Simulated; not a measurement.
Computed results, one entry a study.

### The 1T-SrCl2 bilayer (AA) between two gates

The cell holds 6 atoms: 4 Cl and 2 Sr. Its edges and angles: a = 4.402 Å, b = 4.402 Å, c = 48.451 Å, α = 90.0°, β = 90.0°, γ = 120.0°. Regions: layer 1: 1T-SrCl2, 3 atoms (2 Cl and 1 Sr); layer 2: 1T-SrCl2, 3 atoms (2 Cl and 1 Sr). Vacuum lies along c.

- method: plane-wave DFT, PBE-D3(BJ), built-in PAW (and 1 further level or step)
- program: unnamed code
- settings of one run: cutoff 420 eV, 24×24×1 k-mesh, smearing width 0.02585 eV, 2 layers, stack 1T-SrCl2 bilayer (AA), gates two, opposite, displacement field 0, PAW set soft 2, distance from the layer to a gate 4 Å
- cost: 9 runs, 14 min in all on 4 threads of Arm Neoverse V1, shared host (the runs of this entry)
- notes: The program’s warnings: xc potential rough in thin density. Spin-orbit coupling is left out.
- gap with uncharged gates: 5.59 eV
- electrostatic distance between the gates: 9.75 Å
- geometric distance between the gates: 16.5 Å
- gap at 3.62 V/nm: 5.07 eV

The gap goes from 5.59 to 5.07 eV at 3.6 V/nm. The layers screen the field: the voltage is that of a vacuum gap 6.7 Å narrower than the real distance.

[Hosts, paths, dates, database ids (printed as entryN), source tags and the programs' standing remarks are cut or masked in the printed files.]

[Maps of the electrostatic potential energy from the program leave out the sawtooth potential of an applied field or a dipole correction, so their vacuum need not be flat; planar profiles and work functions include it.]
